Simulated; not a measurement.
# B on Ir(100): change of the work function, part 4 of 6

Aim: the work function of Ir(100) at several coverages of B (hollow site), and the dipole that each adsorbate carries.

unnamed code; plane-wave DFT, PBE, unnamed-code PAW (the session's first sound run).

So far, work function, upper face (eV): step 2 (the clean slab) 5.56; step 3 (37 atoms, coverage 0.111 ML, cell 3x3) 5.62; step 4 (17 atoms, coverage 0.25 ML, cell 2x2) 5.69.

**5. The covered slab, k-mesh 6×6×1, coverage 0.5 ML**

System of this step: BIr8 (B/Ir(100)). The cell holds 18 atoms: 16 Ir and 2 B. Cell: a = 5.431 Å, b = 5.431 Å, c = 24.917 Å, α = 90.0°, β = 90.0°, γ = 90.0°. Vacuum lies along c.

Another coverage, to see how the dipoles act on each other as their distance changes.

Input file input.yaml:

```yaml
crystal:
  lattice:
    - [5.4305800796, 0.0, 0.0]
    - [0.0, 5.4305800796, 0.0]
    - [0.0, 0.0, 24.9165581171]
  atoms:
    - { symbol: Ir, position: [0.25, 0.25, 0.361205587] }
    - { symbol: Ir, position: [0.0, 0.0, 0.4382627789] }
    - { symbol: Ir, position: [0.25, 0.25, 0.5172292267] }
    - { symbol: Ir, position: [0.0, 0.0, 0.5917143596] }
    - { symbol: Ir, position: [0.25, 0.75, 0.361205587] }
    - { symbol: Ir, position: [0.0, 0.5, 0.4382627789] }
    - { symbol: Ir, position: [0.25, 0.75, 0.5172292267] }
    - { symbol: Ir, position: [0.0, 0.5, 0.5917143596] }
    - { symbol: Ir, position: [0.75, 0.25, 0.361205587] }
    - { symbol: Ir, position: [0.5, 0.0, 0.4382627789] }
    - { symbol: Ir, position: [0.75, 0.25, 0.5172292267] }
    - { symbol: Ir, position: [0.5, 0.0, 0.5917143596] }
    - { symbol: Ir, position: [0.75, 0.75, 0.361205587] }
    - { symbol: Ir, position: [0.5, 0.5, 0.4382627789] }
    - { symbol: Ir, position: [0.75, 0.75, 0.5172292267] }
    - { symbol: Ir, position: [0.5, 0.5, 0.5917143596] }
    - { symbol: B, position: [0.25, 0.25, 0.638794413] }
    - { symbol: B, position: [0.75, 0.75, 0.638794413] }
kpoints:
  mp_grid: { grid: [6, 6, 1] }
hamiltonian:
  xc: pbe
scf:
  occupations: { method: fermi_dirac, width: 0.1 }
  convergence: { dr2_threshold: 1.0e-08 }
efield:
  axis: 3
  dipole_correction: true
  ramp_position: 0.97
  ramp_width: 0.06
relax:
  f_tol: 0.02
  max_steps: 60
  constraints: [{ sites: [0, 1, 4, 5, 8, 9, 12, 13] }]
output:
  bader: true
  dos: { projected: true, e_range: [-8, 4] }
  write_potential: true
  write_density: true
  volumetric_format: npy
```

Command:

```console
dft run input.yaml --threads 4 --pin off --max-ram 12288MiB --backend cpu --events-out ev --progress --plain --runs-dir out
```

Numbers of over 12 decimals in the logs are rounded to 6 here.

The program printed:

```text
[...]
Crystal: 18 atoms, lattice volume = 734.819 Å³
Basis set: ecut = 420 eV, 14375 PW (Γ), exchange–correlation on 80×80×360 points (8 copies of the dense FFT grid, shifted against one another)
Bands: 167, of which v1, the nominal top of the filled ones, is band 139 counted from 1 (138 counted from 0)
Symmetry: 16 space group operations
[...]
2     Ir     -0.0079     0.0000
     3     Ir     -0.1327     0.0035
     4     Ir     -0.0670     0.0000
     5     Ir      0.0757     0.0000
     6     Ir      0.0497     0.0000
     7     Ir     -0.1327     0.0035
[...]
14     Ir     -0.0079     0.0000
    15     Ir     -0.1327     0.0035
    16      B      0.2068     0.0070
    17      B      0.2068     0.0070
  estimated error of the sums over rays = 5.3e-4 e
[key lines of the parts left out:]
SCF converged after 8 iterations
Free energy (F): -191269.091461 eV
Fermi energy:    4.370884 eV
Dipole field:    D = -0.000623 V/Å  (p = -0.002530 e·Å, saw-weighted, corrected)
Work function:   Φ+ = 5.5248 eV   Φ− = 5.5092 eV
```

It took 3.8 min on 4 threads of Arm Neoverse V1, shared host; peak memory 3.1 GiB.

Step by step:

```
step  energy less that of the first step (eV)  largest force component (eV/Å)
   1                                   0.0000                          2.8114
   2                                  -1.1670                          0.6567
   3                                  -1.2784                          0.2417
   4                                  -1.3016                          0.0129
```

Forces are held to the 16 operations that the run works with; a distortion that breaks them can't arise in this run.

The atoms that moved most (Å):

```
atom     dx     dy      dz  length
 B18  0.000  0.000  -0.252   0.252
 B17  0.000  0.000  -0.252   0.252
 Ir4  0.000  0.000   0.092   0.092
 Ir8  0.000  0.000   0.092   0.092
Ir16  0.000  0.000   0.092   0.092
Ir12  0.000  0.000   0.092   0.092
 Ir3  0.000  0.000  -0.065   0.065
Ir15  0.000  0.000  -0.065   0.065
```

Final coordinates:

```cif
data_structure
_symmetry_space_group_name_H-M 'P 1'
_symmetry_Int_Tables_number 1
_cell_length_a 5.4306
_cell_length_b 5.4306
_cell_length_c 24.9166
_cell_angle_alpha 90.000
_cell_angle_beta 90.000
_cell_angle_gamma 90.000
_cell_volume 734.82
loop_
_atom_site_label
_atom_site_type_symbol
_atom_site_fract_x
_atom_site_fract_y
_atom_site_fract_z
_atom_site_occupancy
Ir1 Ir 0.25000 0.25000 0.36121 1
Ir2 Ir 0.00000 0.00000 0.43826 1
Ir3 Ir 0.25000 0.25000 0.51461 1
Ir4 Ir 0.00000 0.00000 0.59540 1
Ir5 Ir 0.25000 0.75000 0.36121 1
Ir6 Ir 0.00000 0.50000 0.43826 1
Ir7 Ir 0.25000 0.75000 0.51673 1
Ir8 Ir 0.00000 0.50000 0.59540 1
Ir9 Ir 0.75000 0.25000 0.36121 1
Ir10 Ir 0.50000 0.00000 0.43826 1
Ir11 Ir 0.75000 0.25000 0.51673 1
Ir12 Ir 0.50000 0.00000 0.59540 1
Ir13 Ir 0.75000 0.75000 0.36121 1
Ir14 Ir 0.50000 0.50000 0.43826 1
Ir15 Ir 0.75000 0.75000 0.51461 1
Ir16 Ir 0.50000 0.50000 0.59540 1
B17 B 0.25000 0.25000 0.62868 1
B18 B 0.75000 0.75000 0.62868 1
```

The density of states has structure finer than the step of the table below, so its rows give means over 0.25 eV, whole bins alone (the curve runs from -8 to 1.98 eV). Peaks (eV: height): -5.200: 43.2, -3.460: 46.9, -3.310: 34.3, -3.160: 36.1, -2.410: 45.0, -2.110: 34.3, -1.980: 38.6.

Density of states against energy, zero at the Fermi level; means over each step:

energy (eV), density of states (states/eV a cell) and a bar from the least value:
```
    -7.75        4.6 
    -7.50        4.8 
    -7.25        9.1 #####
    -7.00       12.5 #########
    -6.75       12.6 ##########
    -6.50       19.2 #################
    -6.25       19.1 #################
    -6.00       17.0 ###############
    -5.75       18.2 ################
    -5.50       16.3 ##############
    -5.25       17.0 ###############
    -5.00       14.1 ###########
    -4.75       17.0 ###############
    -4.50       19.6 ##################
    -4.25       24.0 #######################
    -4.00       21.1 ####################
    -3.75       20.0 ##################
    -3.50       26.8 ##########################
    -3.25       27.8 ############################
    -3.00       15.9 #############
    -2.75       16.1 ##############
    -2.50       18.4 ################
    -2.25       20.8 ###################
    -2.00       29.8 ##############################
    -1.75       18.9 #################
    -1.50       21.0 ####################
    -1.25       19.9 ##################
    -1.00       18.4 ################
    -0.75       23.1 ######################
    -0.50       20.6 ###################
    -0.25       18.6 #################
     0.00       19.3 ##################
     0.25       20.1 ##################
     0.50       14.1 ###########
     0.75       24.4 ########################
     1.00       19.7 ##################
     1.25       10.3 #######
     1.50        8.3 ####
     1.75        6.9 ###
```

The relaxation took 4 steps and lowered the energy by 1.3 eV; the largest force on the free atoms ends at 0.013 eV/Å.

The covered face has 5.52 eV, -0.04 eV against the clean one; the bare back face has moved by -0.06 eV, a measure of how thin the slab is.

**6. The covered slab, k-mesh 11×11×1, coverage 1 ML**

System of this step: BIr4 (B/Ir(100)). The cell holds 5 atoms: 4 Ir and 1 B. Its edges and angles: a = 2.715 Å, b = 2.715 Å, c = 24.917 Å, α = 90.0°, β = 90.0°, γ = 90.0°. Vacuum lies along c.

Another coverage, to see how the dipoles act on each other as their distance changes.

input.yaml, the sections that differ from step 5:

```yaml
crystal:
  lattice:
    - [2.7152900398, 0.0, 0.0]
    - [0.0, 2.7152900398, 0.0]
    - [0.0, 0.0, 24.9165581171]
  atoms:
    - { symbol: Ir, position: [0.5, 0.5, 0.361205587] }
    - { symbol: Ir, position: [0.0, 0.0, 0.4382627789] }
    - { symbol: Ir, position: [0.5, 0.5, 0.5172292267] }
    - { symbol: Ir, position: [0.0, 0.0, 0.5917143596] }
    - { symbol: B, position: [0.5, 0.5, 0.638794413] }
kpoints:
  mp_grid: { grid: [11, 11, 1] }
relax:
  f_tol: 0.02
  max_steps: 60
  constraints: [{ sites: [0, 1] }]
output:
  bader: true
  write_potential: true
  write_density: true
  volumetric_format: npy
# hamiltonian, scf, efield: as in step 5
```

The program printed:

```text
[...]
Crystal: 5 atoms, lattice volume = 183.705 Å³
Basis set: ecut = 420 eV, 3671 PW (Γ), exchange–correlation on 40×40×360 points (8 copies of the dense FFT grid, shifted against one another)
Bands: 43, of which v1, the nominal top of the filled ones, is band 36 counted from 1 (35 counted from 0)
Symmetry: 8 space group operations
[...]
- { symbol: Ir, position: [1.9778554390785907e-17, 0, 0.602808] }
    - { symbol: B, position: [0.500000, 0.500000, 0.634134] }
--- Bader charges: 5 sites ---
  site symbol  charge [e]  shift [e]
     0     Ir     -0.0687     0.0000
     1     Ir      0.1075     0.0001
     2     Ir     -0.0437     0.0000
     3     Ir     -0.3527     0.0073
     4      B      0.3576     0.0073
  estimated error of the sums over rays = 3.3e-4 e
[key lines of the parts left out:]
SCF converged after 7 iterations
Free energy (F): -47894.869535 eV
Fermi energy:    5.313469 eV
Dipole field:    D = 0.061811 V/Å  (p = 0.062752 e·Å, saw-weighted, corrected)
Work function:   Φ+ = 3.9397 eV   Φ− = 5.4798 eV
```

It took 43 s on 4 threads; peak memory 0.51 GiB; 2.8 min of CPU time.

Step by step:

```
step  energy less that of the first step (eV)  largest force component (eV/Å)
   1                                   0.0000                          4.8954
   2                                  -0.7952                          1.8450
   3                                  -0.8808                          1.6463
   4                                  -0.9933                          0.0852
   5                                  -0.9951                          0.0297
   6                                  -0.9953                          0.0023
```

Forces are held to the 8 operations that the run works with; a distortion that breaks them can't arise in this run.

The atoms that moved most (Å):

```
atom     dx     dy      dz  length
 Ir4  0.000  0.000   0.276   0.276
  B5  0.000  0.000  -0.116   0.116
 Ir3  0.000  0.000  -0.079   0.079
```

Running mean over 1.92 Å of the planar mean; the ramp of the sawtooth is left out. The electron's electrostatic potential energy less the Fermi level by z:

```
z (Å)  electron's electrostatic potential energy less the Fermi level (eV)
    4                                                                 5.48
    5                                                                 5.48
    6                                                                 5.43
    7                                                                 4.66
    8                                                                -3.54
    9                                                                -12.3
   10                                                                -13.3
   11                                                                -13.7
   12                                                                -13.8
   13                                                                -12.7
   14                                                                -10.5
   15                                                                -17.0
   16                                                                -10.9
   17                                                                 1.16
   18                                                                 3.78
   19                                                                 3.93
   20                                                                 3.94
   21                                                                 3.94
```

The relaxation took 6 steps and lowered the energy by 1.00 eV; the largest force on the free atoms ends at 0.0023 eV/Å.

The covered face has 3.94 eV, -1.62 eV against the clean one; the bare back face has moved by -0.09 eV, a measure of how thin the slab is.

**7. Work function against coverage**

This step: plane-wave DFT, PBE, unnamed-code PAW; work function against coverage (unnamed code).

The runs are now put side by side.

Numbers from this step:

* work function of the clean face: 5.562 eV
* largest change of the work function: -1.623 eV

The work function of the covered face by coverage:

```
coverage (adsorbates/nm²)  work function of the covered face (eV)
                     0.00                                    5.56
                     1.51                                    5.62
                     3.39                                    5.69
                     6.78                                    5.52
                    13.56                                    3.94
```

The dipole per adsorbate comes from the change of the cell's dipole. Coverage, by row:

```
coverage (1/nm²)  coverage (ML)  work function (eV)  change (eV)  dipole per adsorbate, positive end outwards (debye)  mean height of the added atoms over the highest substrate atom (Å)
           1.507         0.1111               5.624      0.06139                                               -0.131                                                              0.6749
           3.391           0.25               5.686       0.1233                                               -0.118                                                               0.739
           6.782            0.5               5.525     -0.03753                                                -0.01                                                               0.829
           13.56              1                3.94       -1.623                                                0.299                                                              0.7805
```

**8. The 0.25 ML cell at another level of theory, cutoff 720 eV, functional PBE**

This step: plane-wave DFT, PBE, JTH PAW (unnamed code).

System of this step: BIr16 (B/Ir(100)). The cell holds 17 atoms: 16 Ir and 1 B. Its edges and angles: a = 5.431 Å, b = 5.431 Å, c = 24.917 Å, α = 90.0°, β = 90.0°, γ = 90.0°. Vacuum lies along c.

The geometry is kept and the functional is PBE; other changes against the main runs: JTH PAW files and cutoff 420 → 720.

Input file input.yaml:

```yaml
crystal:
  lattice:
    - [5.4305800796, 0.0, 0.0]
    - [0.0, 5.4305800796, 0.0]
    - [0.0, 0.0, 24.9165581171]
  atoms:
    - { symbol: Ir, position: [0.25, 0.25, 0.361205587] }
    - { symbol: Ir, position: [0.0, 0.0, 0.4382627789] }
    - { symbol: Ir, position: [0.25, 0.25, 0.5162819348] }
    - { symbol: Ir, position: [-0.0050193484, -0.0050193484, 0.5937779238] }
    - { symbol: Ir, position: [0.25, 0.75, 0.361205587] }
    - { symbol: Ir, position: [0.0, 0.5, 0.4382627789] }
    - { symbol: Ir, position: [0.25, 0.75, 0.5168616357] }
    - { symbol: Ir, position: [-0.0050193484, 0.5050193484, 0.5937779238] }
    - { symbol: Ir, position: [0.75, 0.25, 0.361205587] }
    - { symbol: Ir, position: [0.5, 0.0, 0.4382627789] }
    - { symbol: Ir, position: [0.75, 0.25, 0.5168616357] }
    - { symbol: Ir, position: [0.5050193484, -0.0050193484, 0.5937779238] }
    - { symbol: Ir, position: [0.75, 0.75, 0.361205587] }
    - { symbol: Ir, position: [0.5, 0.5, 0.4382627789] }
    - { symbol: Ir, position: [0.75, 0.75, 0.5148672213] }
    - { symbol: Ir, position: [0.5050193484, 0.5050193484, 0.5937779238] }
    - { symbol: B, position: [0.25, 0.25, 0.623436858] }
kpoints:
  mp_grid: { grid: [6, 6, 1] }
hamiltonian:
  xc: pbe
  pseudopotentials: { kind: paw, source: jth }
scf:
  occupations: { method: fermi_dirac, width: 0.1 }
  convergence: { dr2_threshold: 1.0e-08 }
efield:
  axis: 3
  dipole_correction: true
  ramp_position: 0.97
  ramp_width: 0.06
output:
  write_potential: true
  write_density: true
  volumetric_format: npy
```

The program printed:

```text
Warning: <dir> the checks of this Ir dataset prove no rule for summing its radial tables, as where they were carried onto another mesh than they were made on, and Gregory's rule is taken, under which a leading mesh point left out moves its sums only by what lay on the interval it spanned. That does not make them correct, and they differ from Quantum ESPRESSO's on this file; a re-export a fraction of a mesh step off can move them. hamiltonian.pseudopotentials.radial_quadrature: simpson_from_first_knot sums it by `pw.x`'s rule; on a PAW file no value gives `pw.x`'s numbers. What more to know: hamiltonian.pseudopotentials.radial_quadrature, in the input reference
Warning: <dir> the checks of this B dataset prove no rule for summing its radial tables, as where they were carried onto another mesh than they were made on, and Gregory's rule is taken, under which a leading mesh point left out moves its sums only by what lay on the interval it spanned. That does not make them correct, and they differ from Quantum ESPRESSO's on this file; a re-export a fraction of a mesh step off can move them. hamiltonian.pseudopotentials.radial_quadrature: simpson_from_first_knot sums it by `pw.x`'s rule; on a PAW file no value gives `pw.x`'s numbers. What more to know: hamiltonian.pseudopotentials.radial_quadrature, in the input reference
[...]
Crystal: 17 atoms, lattice volume = 734.819 Å³
Basis set: ecut = 720 eV, 32257 PW (Γ)
Bands: 146, of which v1, the nominal top of the filled ones, is band 122 counted from 1 (121 counted from 0)
Symmetry: 8 space group operations
[...]
k-points: 10 of 36
[...]
SCF iter   1: F=—  HF=-178706.474356 eV  |F-HF|=—  |Δ(HF+E_count)|=         —  Δρ=6.58e-2  dr2=5.21e1  ethr=3.10e-3  p=-0.000 e·Å  D=-2.77e-8 V/Å  ΔV_dip=0.00 eV  dr2_dipole=2.15e0  V_vac-E_F(+/−)=4.74/4.74 eV  ⟨swp⟩=11.6  Hψ=9743  notcnv=0  defer=7
[...]
SCF iter  12: F=-178695.982816 eV  HF=-178695.982816 eV  |F-HF|=1.66e-9  |Δ(HF+E_count)|=   2.35e-8  Δρ=6.04e-7  dr2=5.56e-9  ethr=4.12e-12  p=-0.023 e·Å  D=-5.61e-3 V/Å  ΔV_dip=0.14 eV  dr2_dipole=4.07e-13  V_vac-E_F(+/−)=5.69/5.55 eV  ⟨swp⟩=132.1  Hψ=17893  notcnv=0
the search or the solves at the SCF's close seem to have found levels that the self-consistency loop had missed (the run counts 4). By its estimate they hold under 1e-12 electrons; where the run keeps them, the occupations were computed again with them
WARN: k=5: band 145 (counted from 0, ε = 9.1629 eV) has a residual norm of 6.9e-3 eV, above the band table's tolerance of 1.0e-3 eV — the table is cut to the lowest 145 bands at every k-point (every k-point that fell short is listed in the JSON report under bands.dropped, for the SCF that the run reports); to read higher bands, raise scf.n_extra_bands so that they are not the highest bands solved, unless the run also [...]
SCF 1 converged in 12 iterations: F = -178695.982816 eV  dr2 = 5.56e-9
[...]
SCF converged after 12 iterations
Free energy (F): -178695.982816 eV
[...]
Internal energy: -178695.285525 eV  (E = F + TS)
E sigma→0 (E₀):  -178695.634170 eV
Entropy (-TS):   -0.697291 eV (-41.017 meV/atom)
Fermi energy:    3.976240 eV
Dipole field:    D = -0.005607 V/Å  (p = -0.022769 e·Å, saw-weighted, corrected)
Work function:   Φ+ = 5.6895 eV   Φ− = 5.5497 eV
[...]
--- Band table (eV; the first three rows and the last of 10) ---
  k-point 0: bands = [... 118 lower, 4.4134, 4.4428, 4.5508, 4.6550, 4.6550, 4.6826, 4.6920, 4.9849, ... 19 higher]
  k-point 1: bands = [... 118 lower, 4.2259, 4.2504, 4.3386, 4.3471, 4.3768, 4.4105, 4.5284, 4.6137, ... 19 higher]
  k-point 2: bands = [... 118 lower, 3.7523, 3.9453, 3.9475, 4.1257, 4.1730, 4.1997, 4.4079, 4.6742, ... 19 higher]
  k-point 9: bands = [... 118 lower, 2.7410, 2.7617, 3.3754, 3.3754, 3.4929, 3.5588, 3.6299, 3.6299, ... 19 higher]
```

Run time: 5.4 min. Hardware: 4 threads; peak memory 5.2 GiB.

In the SCF lines HF is the Harris–Foulkes energy and dr2 the Hartree energy of the density residual, in eV; the loop may stop once dr2 is under the threshold and the program's other checks hold. Hψ counts applications of the Hamiltonian.

Numbers from this step:

| Property | Result |
| --- | --- |
| energy at zero smearing | -178695.6342 eV |
| work function, upper face | 5.689 eV |
| work function, lower face | 5.550 eV |
| dipole along the normal | -0.02277 e·Å |
| step between the vacuum levels | 0.1397 eV |

The work function comes to 5.69 eV, +0.00 eV from the first level.

[end of part 4 of 6]

[Logs are printed without paths, hosts, clocks, repeated set-up lines and the standing remarks that a program may print on its own settings, such as how far it seeks lower states.]

[Hosts, paths, dates, database ids (printed as entryN), source tags and the programs' standing remarks are cut or masked in the printed files.]

[Maps of the electrostatic potential energy from the unnamed code leave out the sawtooth potential of an applied field or a dipole correction, so their vacuum need not be flat; planar profiles and work functions include it.]

[The density of states shown here was stored with 400 of the rows of the run's finer table, so its peaks can read low, often by over a quarter, or be missed, and its means over a window can be off by a tenth or more.]
